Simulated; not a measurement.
# Al(100) / 3 layers Ir(100) / Al(100): resistance against film thickness, part 2 of 3

Wanted: interface resistance and thickness dependence for Al(100) / 3 layers Ir(100) / Al(100).

unnamed code; plane-wave DFT, LDA, PAW files; ballistic transport by layer matching (Landauer), zero bias.

So far. Step 2 (With 3 layers): The lead's potential steps by 23 meV from period to period, small in itself. The program estimates the junction's conductance to 10 % from the k-mesh, 0.6 % from the leads' distance from neutral and 14 % from their steps.

### Step 3. With 5 layers, k-mesh 13×13×1, film layers 5

The stack now holds 5 film layers; the k-mesh follows the cell, and the energies span -0.27 to 0.27 eV.

System of this step: Al(100) / 5 layers Ir(100) / Al(100). The cell holds 13 atoms: 8 Al and 5 Ir. Its edges and angles: a = 2.862 Å, b = 2.862 Å, c = 24.909 Å, α = 86.7°, β = 86.7°, γ = 90.0°. It derives from Al and Ir. Regions: lead, 8 atoms (8 Al); films, 5 atoms (5 Ir). The structure is stacked along c, and the current runs across the ab planes.

input.yaml

```yaml
crystal:
  lattice:
    - [2.862347037, 0.0, 0.0]
    - [0.0, 2.862347037, 0.0]
    - [1.4311735185, 1.4311735185, 24.8267443596]
  atoms:
    - { symbol: Al, position: [0.9796189044, 0.9796189044, 0.0407621912] }
    - { symbol: Al, position: [0.4388567132, 0.4388567132, 0.1222865735] }
    - { symbol: Al, position: [0.898094522, 0.898094522, 0.2038109559] }
    - { symbol: Al, position: [0.3573323309, 0.3573323309, 0.2853353383] }
    - { symbol: Ir, position: [0.8195609882, 0.8195609882, 0.3608780236] }
    - { symbol: Ir, position: [0.2847804941, 0.2847804941, 0.4304390118] }
    - { symbol: Ir, position: [0.75, 0.75, 0.5] }
    - { symbol: Ir, position: [0.2152195059, 0.2152195059, 0.5695609882] }
    - { symbol: Ir, position: [0.6804390118, 0.6804390118, 0.6391219764] }
    - { symbol: Al, position: [0.1426676691, 0.1426676691, 0.7146646617] }
    - { symbol: Al, position: [0.601905478, 0.601905478, 0.7961890441] }
    - { symbol: Al, position: [0.0611432868, 0.0611432868, 0.8777134265] }
    - { symbol: Al, position: [0.5203810956, 0.5203810956, 0.9592378088] }
kpoints:
  mp_grid: { grid: [13, 13, 1] }
hamiltonian:
  xc: lda
scf:
  occupations: { method: fermi_dirac, width: 0.1 }
output:
  transmission:
    leads: [[0, 1]]
    kmesh: [26, 26]
    e_range: [-0.27, 0.27]
    de: 0.036
  write_potential: true
  write_density: true
  volumetric_format: npy
```

On the command line:

```sh
dft run input.yaml --threads 4 --pin off --max-ram 8192MiB --backend cpu --events-out ev --progress --plain --runs-dir out
```

Numbers of over 12 decimals in the logs are rounded to 6 here.

The log of the run:

```text
[...]
Crystal: 13 atoms, lattice volume = 203.406 Å³
Basis set: ecut = 420 eV, 3983 PW (Γ)
Bands: 68, of which v1, the nominal top of the filled ones, is band 55 counted from 1 (54 counted from 0)
Symmetry: 4 space group operations
k-points: 49 of 169
[...]
--- Transmission ---
  basis      : 69 plane waves across, 37 finite elements along
  points     : 183, standing for a mesh of 26 x 26
[...]
filled         : 29.1 meV under the level at which it is neutral
    channels       : 1.628698e0 a spin
[...]
slowest decay  : 0.0220 /Å at (0.5000, 0.4615)
  junction   : crystal 0 to crystal 0, 0.70 to 23.50 Å
    transmission   : 4.655513e-1 a spin
[...]
resistance     : 1.6492e-3 Ω µm² beyond half of each lead's own
[key lines of the parts left out:]
SCF converged after 8 iterations
Free energy (F): -62420.173659 eV
Fermi energy:    13.762742 eV
```

Run time: 2 min. Hardware: 4 threads of Intel Xeon Platinum 8259CL at 2.50GHz (Skylake/Cascade Lake), shared host; peak memory 0.9 GiB; 7.2 min of CPU time.

Numbers from this step:

* free energy: -62420.1737 eV
* energy at zero smearing: -62420.0271 eV
* Fermi energy: 13.76 eV
* step of the lead's potential: 19.6 meV
* estimated errors of the lead's conductance: 0, 5.4, 0.1 % (band edges, k-mesh, distance from neutral)
* conductance of the junction: 4.35e14 S/m²
* junction conductance per cell: 0.4601 G₀
* estimated errors of the junction's conductance: 0.4, 0, 11, 24.2, 0.7 % (energy step, band edges, k-mesh, leads' steps, distance from neutral)
* area resistance that the stack adds (contact term taken off, spin by spin): 1.649 fΩ m²

Per spin. Table of transmission, zone mean by energy, zero at the Fermi level:

| energy (eV) | transmission, zone mean |
| --- | --- |
| -0.270 | 0.428 |
| -0.234 | 0.399 |
| -0.198 | 0.429 |
| -0.162 | 0.401 |
| -0.126 | 0.400 |
| -0.090 | 0.400 |
| -0.054 | 0.456 |
| -0.018 | 0.482 |
| 0.018 | 0.466 |
| 0.054 | 0.442 |
| 0.090 | 0.441 |
| 0.126 | 0.454 |
| 0.162 | 0.486 |
| 0.198 | 0.504 |
| 0.234 | 0.490 |
| 0.270 | 0.487 |

The conductance of the junction is 4.4e14 S/m², 16 % over the 3.7e14 S/m² of the last finished run, no more than the error estimates, leads' steps apart, of 10 and 11 % together. The estimate from the leads' steps, 24 %, is larger still.

### Step 4. With 6 layers, k-mesh 13×13×1, film layers 6

The stack now holds 6 film layers; the k-mesh follows the cell, and the energies span -0.27 to 0.27 eV.

System of this step: Al(100) / 6 layers Ir(100) / Al(100). The cell holds 14 atoms: 8 Al and 6 Ir. Its edges and angles: a = 2.862 Å, b = 2.862 Å, c = 26.554 Å, α = 90.0°, β = 90.0°, γ = 90.0°. It derives from Al and Ir. Regions: lead, 8 atoms (8 Al); films, 6 atoms (6 Ir). The structure is stacked along c, and the current runs across the ab planes.

input.yaml, the sections that differ from step 3:

```yaml
crystal:
  lattice:
    - [2.862347037, 0.0, 0.0]
    - [0.0, 2.862347037, 0.0]
    - [0.0, 0.0, 26.5537172315]
  atoms:
    - { symbol: Al, position: [0.0, 0.0, 0.0381111425] }
    - { symbol: Al, position: [0.5, 0.5, 0.1143334274] }
    - { symbol: Al, position: [0.0, 0.0, 0.1905557123] }
    - { symbol: Al, position: [0.5, 0.5, 0.2667779972] }
    - { symbol: Ir, position: [0.0, 0.0, 0.3374076163] }
    - { symbol: Ir, position: [0.5, 0.5, 0.4024445698] }
    - { symbol: Ir, position: [0.0, 0.0, 0.4674815233] }
    - { symbol: Ir, position: [0.5, 0.5, 0.5325184767] }
    - { symbol: Ir, position: [0.0, 0.0, 0.5975554302] }
    - { symbol: Ir, position: [0.5, 0.5, 0.6625923837] }
    - { symbol: Al, position: [0.0, 0.0, 0.7332220028] }
    - { symbol: Al, position: [0.5, 0.5, 0.8094442877] }
    - { symbol: Al, position: [0.0, 0.0, 0.8856665726] }
    - { symbol: Al, position: [0.5, 0.5, 0.9618888575] }
# kpoints, hamiltonian, scf, output: as in step 3
```

The log of the run:

```text
[...]
Crystal: 14 atoms, lattice volume = 217.555 Å³
Basis set: ecut = 420 eV, 4269 PW (Γ)
Bands: 77, of which v1, the nominal top of the filled ones, is band 63 counted from 1 (62 counted from 0)
Symmetry: 16 space group operations
[...]
k-points: 28 of 169
[...]
--- Transmission ---
  basis      : 69 plane waves across, 41 finite elements along
  points     : 105, standing for a mesh of 26 x 26
[...]
filled         : 29.7 meV under the level at which it is neutral
    channels       : 1.628698e0 a spin
[...]
slowest decay  : 0.0224 /Å at (0.5000, 0.4615)
  junction   : crystal 0 to crystal 0, 0.70 to 25.23 Å
    transmission   : 4.291395e-1 a spin
[...]
resistance     : 1.9807e-3 Ω µm² beyond half of each lead's own
[key lines of the parts left out:]
SCF converged after 8 iterations
Free energy (F): -74083.341189 eV
Fermi energy:    14.529257 eV
```

Elapsed: 65 s, on 4 threads; peak memory 0.88 GiB; 3.8 min of CPU time.

This step gave:

```
free energy                                                                : -74083.3412 eV
energy at zero smearing                                                    : -74083.1757 eV
Fermi energy                                                               : 14.53 eV
step of the lead's potential                                               : 18.9 meV
conductance of the junction                                                : 3.80e14 S/m²
junction conductance per cell                                              : 0.4021 G₀
estimated errors of the junction's conductance                             : 0.7, 0, 11.9, 29.4, 3.7 % (energy step, band edges, k-mesh, leads' steps, distance from neutral)
area resistance that the stack adds (contact term taken off, spin by spin) : 1.981 fΩ m²
```

Per spin. Table of transmission, zone mean by energy, zero at the Fermi level:

| energy (eV) | transmission, zone mean |
| --- | --- |
| -0.270 | 0.304 |
| -0.234 | 0.319 |
| -0.198 | 0.323 |
| -0.162 | 0.342 |
| -0.126 | 0.352 |
| -0.090 | 0.358 |
| -0.054 | 0.358 |
| -0.018 | 0.387 |
| 0.018 | 0.429 |
| 0.054 | 0.438 |
| 0.090 | 0.420 |
| 0.126 | 0.416 |
| 0.162 | 0.463 |
| 0.198 | 0.457 |
| 0.234 | 0.499 |
| 0.270 | 0.492 |

The conductance of the junction is 3.8e14 S/m², 13 % under the 4.4e14 S/m² of the last finished run, no more than the error estimates, leads' steps apart, of 11 and 12 % together. The estimate from the leads' steps, 29 %, is larger still.

### Step 5. With 8 layers, k-mesh 13×13×1, film layers 8

The stack now holds 8 film layers; the k-mesh follows the cell, and the energies span -0.27 to 0.27 eV.

System of this step: Al(100) / 8 layers Ir(100) / Al(100). The cell holds 16 atoms: 8 Al and 8 Ir. Its edges and angles: a = 2.862 Å, b = 2.862 Å, c = 30.008 Å, α = 90.0°, β = 90.0°, γ = 90.0°. It derives from Al and Ir. Regions: lead, 8 atoms (8 Al); films, 8 atoms (8 Ir). The structure is stacked along c, and the current runs across the ab planes.

input.yaml, the sections that differ from step 4:

```yaml
crystal:
  lattice:
    - [2.862347037, 0.0, 0.0]
    - [0.0, 2.862347037, 0.0]
    - [0.0, 0.0, 30.0076629754]
  atoms:
    - { symbol: Al, position: [0.0, 0.0, 0.033724469] }
    - { symbol: Al, position: [0.5, 0.5, 0.101173407] }
    - { symbol: Al, position: [0.0, 0.0, 0.168622345] }
    - { symbol: Al, position: [0.5, 0.5, 0.2360712831] }
    - { symbol: Ir, position: [0.0, 0.0, 0.2985712831] }
    - { symbol: Ir, position: [0.5, 0.5, 0.356122345] }
    - { symbol: Ir, position: [0.0, 0.0, 0.413673407] }
    - { symbol: Ir, position: [0.5, 0.5, 0.471224469] }
    - { symbol: Ir, position: [0.0, 0.0, 0.528775531] }
    - { symbol: Ir, position: [0.5, 0.5, 0.586326593] }
    - { symbol: Ir, position: [0.0, 0.0, 0.643877655] }
    - { symbol: Ir, position: [0.5, 0.5, 0.7014287169] }
    - { symbol: Al, position: [0.0, 0.0, 0.7639287169] }
    - { symbol: Al, position: [0.5, 0.5, 0.831377655] }
    - { symbol: Al, position: [0.0, 0.0, 0.898826593] }
    - { symbol: Al, position: [0.5, 0.5, 0.966275531] }
# kpoints, hamiltonian, scf, output: as in step 4
```

The log of the run:

```text
[...]
Crystal: 16 atoms, lattice volume = 245.854 Å³
Basis set: ecut = 420 eV, 4809 PW (Γ)
Bands: 96, of which v1, the nominal top of the filled ones, is band 80 counted from 1 (79 counted from 0)
Symmetry: 16 space group operations
[...]
k-points: 28 of 169
[...]
--- Transmission ---
  basis      : 69 plane waves across, 47 finite elements along
  points     : 105, standing for a mesh of 26 x 26
[...]
filled         : 30.0 meV under the level at which it is neutral
    channels       : 1.628698e0 a spin
[...]
slowest decay  : 0.0224 /Å at (0.5000, 0.4615)
  junction   : crystal 0 to crystal 0, 0.70 to 28.68 Å
    transmission   : 3.845742e-1 a spin
[...]
resistance     : 2.2432e-3 Ω µm² beyond half of each lead's own
[key lines of the parts left out:]
SCF converged after 8 iterations
Free energy (F): -97409.682022 eV
Fermi energy:    15.768046 eV
```

Wall time 82 s (4 threads); peak memory 1.1 GiB; 4.8 min of CPU time.

This step gave:

```yaml
free_energy: -97409.6820 eV
energy_at_zero_smearing: -97409.4916 eV
fermi_energy: 15.77 eV
step_of_the_lead_s_potential: 21.1 meV
conductance_of_the_junction: 3.46e14 S/m²
junction_conductance_per_cell: 0.3656 G₀
estimated_errors_of_the_junction_s_conductance: 0.8, 0, 14.8, 41.4, 2 % (energy step, band edges, k-mesh, leads' steps, distance from neutral)
area_resistance_that_the_stack_adds_contact_term_taken_off_spin_by_spin: 2.243 fΩ m²
```

Per spin. The transmission, zone mean by energy, zero at the Fermi level:

| energy (eV) | transmission, zone mean |
| --- | --- |
| -0.270 | 0.305 |
| -0.234 | 0.355 |
| -0.198 | 0.375 |
| -0.162 | 0.379 |
| -0.126 | 0.326 |
| -0.090 | 0.351 |
| -0.054 | 0.351 |
| -0.018 | 0.353 |
| 0.018 | 0.385 |
| 0.054 | 0.389 |
| 0.090 | 0.354 |
| 0.126 | 0.347 |
| 0.162 | 0.368 |
| 0.198 | 0.402 |
| 0.234 | 0.435 |
| 0.270 | 0.433 |

The conductance of the junction is 3.5e14 S/m², 9.1 % under the 3.8e14 S/m² of the last finished run, within the error estimates, leads' steps apart, of 12 and 15 %. The estimate from the leads' steps, 41 %, is larger still.

### Step 6. With 10 layers, k-mesh 13×13×1, film layers 10

The stack now holds 10 film layers; the k-mesh follows the cell, and the energies span -0.27 to 0.27 eV.

System of this step: Al(100) / 10 layers Ir(100) / Al(100). The cell holds 18 atoms: 8 Al and 10 Ir. Its edges and angles: a = 2.862 Å, b = 2.862 Å, c = 33.462 Å, α = 90.0°, β = 90.0°, γ = 90.0°. It derives from Al and Ir. Regions: lead, 8 atoms (8 Al); films, 10 atoms (10 Ir). The structure is stacked along c, and the current runs across the ab planes.

input.yaml, the sections that differ from step 5:

```yaml
crystal:
  lattice:
    - [2.862347037, 0.0, 0.0]
    - [0.0, 2.862347037, 0.0]
    - [0.0, 0.0, 33.4616087192]
  atoms:
    - { symbol: Al, position: [0.0, 0.0, 0.0302433905] }
    - { symbol: Al, position: [0.5, 0.5, 0.0907301716] }
    - { symbol: Al, position: [0.0, 0.0, 0.1512169526] }
    - { symbol: Al, position: [0.5, 0.5, 0.2117037337] }
    - { symbol: Ir, position: [0.0, 0.0, 0.2677524118] }
    - { symbol: Ir, position: [0.5, 0.5, 0.3193629869] }
    - { symbol: Ir, position: [0.0, 0.0, 0.3709735621] }
    - { symbol: Ir, position: [0.5, 0.5, 0.4225841373] }
    - { symbol: Ir, position: [0.0, 0.0, 0.4741947124] }
    - { symbol: Ir, position: [0.5, 0.5, 0.5258052876] }
    - { symbol: Ir, position: [0.0, 0.0, 0.5774158627] }
    - { symbol: Ir, position: [0.5, 0.5, 0.6290264379] }
    - { symbol: Ir, position: [0.0, 0.0, 0.6806370131] }
    - { symbol: Ir, position: [0.5, 0.5, 0.7322475882] }
    - { symbol: Al, position: [0.0, 0.0, 0.7882962663] }
    - { symbol: Al, position: [0.5, 0.5, 0.8487830474] }
    - { symbol: Al, position: [0.0, 0.0, 0.9092698284] }
    - { symbol: Al, position: [0.5, 0.5, 0.9697566095] }
# kpoints, hamiltonian, scf, output: as in step 5
```

The log of the run:

```text
[...]
Crystal: 18 atoms, lattice volume = 274.152 Å³
Basis set: ecut = 420 eV, 5347 PW (Γ)
Bands: 117, of which v1, the nominal top of the filled ones, is band 97 counted from 1 (96 counted from 0)
Symmetry: 16 space group operations
[...]
k-points: 28 of 169
[...]
--- Transmission ---
  basis      : 69 plane waves across, 54 finite elements along
  points     : 105, standing for a mesh of 26 x 26
[...]
filled         : 34.3 meV under the level at which it is neutral
    channels       : 1.628698e0 a spin
[...]
slowest decay  : 0.0226 /Å at (0.5000, 0.4615)
  junction   : crystal 0 to crystal 0, 0.70 to 32.14 Å
    transmission   : 3.777819e-1 a spin
[...]
resistance     : 2.3017e-3 Ω µm² beyond half of each lead's own
[key lines of the parts left out:]
SCF converged after 9 iterations
Free energy (F): -120735.973612 eV
Fermi energy:    16.758296 eV
```

Run time: 100 s. Hardware: 4 threads; peak memory 1.3 GiB; 5.9 min of CPU time.

Numbers from this step:

| Item | Value |
| --- | --- |
| free energy | -120735.9736 eV |
| energy at zero smearing | -120735.7346 eV |
| Fermi energy | 16.76 eV |
| step of the lead's potential | 18 meV |
| lead conductance per cell | 1.628 G₀ |
| conductance of the junction | 3.39e14 S/m² |
| junction conductance per cell | 0.3583 G₀ |
| estimated errors of the junction's conductance | 0.3, 0, 12.3, 49.6, 4.3 % (energy step, band edges, k-mesh, leads' steps, distance from neutral) |
| area resistance that the stack adds (contact term taken off, spin by spin) | 2.302 fΩ m² |

Per spin. The transmission, zone mean by energy, zero at the Fermi level:

| energy (eV) | transmission, zone mean |
| --- | --- |
| -0.270 | 0.331 |
| -0.234 | 0.360 |
| -0.198 | 0.370 |
| -0.162 | 0.324 |
| -0.126 | 0.320 |
| -0.090 | 0.297 |
| -0.054 | 0.313 |
| -0.018 | 0.349 |
| 0.018 | 0.378 |
| 0.054 | 0.376 |
| 0.090 | 0.394 |
| 0.126 | 0.397 |
| 0.162 | 0.443 |
| 0.198 | 0.425 |
| 0.234 | 0.412 |
| 0.270 | 0.404 |

The conductance of the junction is 3.4e14 S/m², 2.0 % under the 3.5e14 S/m² of the last finished run, within the error estimates, leads' steps apart, of 15 and 12 %. The estimate from the leads' steps, 50 %, is larger still.

(Part 2 of 3 ends here.)

[Logs are printed without paths, hosts, clocks, repeated set-up lines and the standing remarks that a program may print on its own settings, such as how far it seeks lower states.]

[Hosts, paths, dates, database ids (printed as entryN), source tags and the programs' standing remarks are cut or masked in the printed files.]
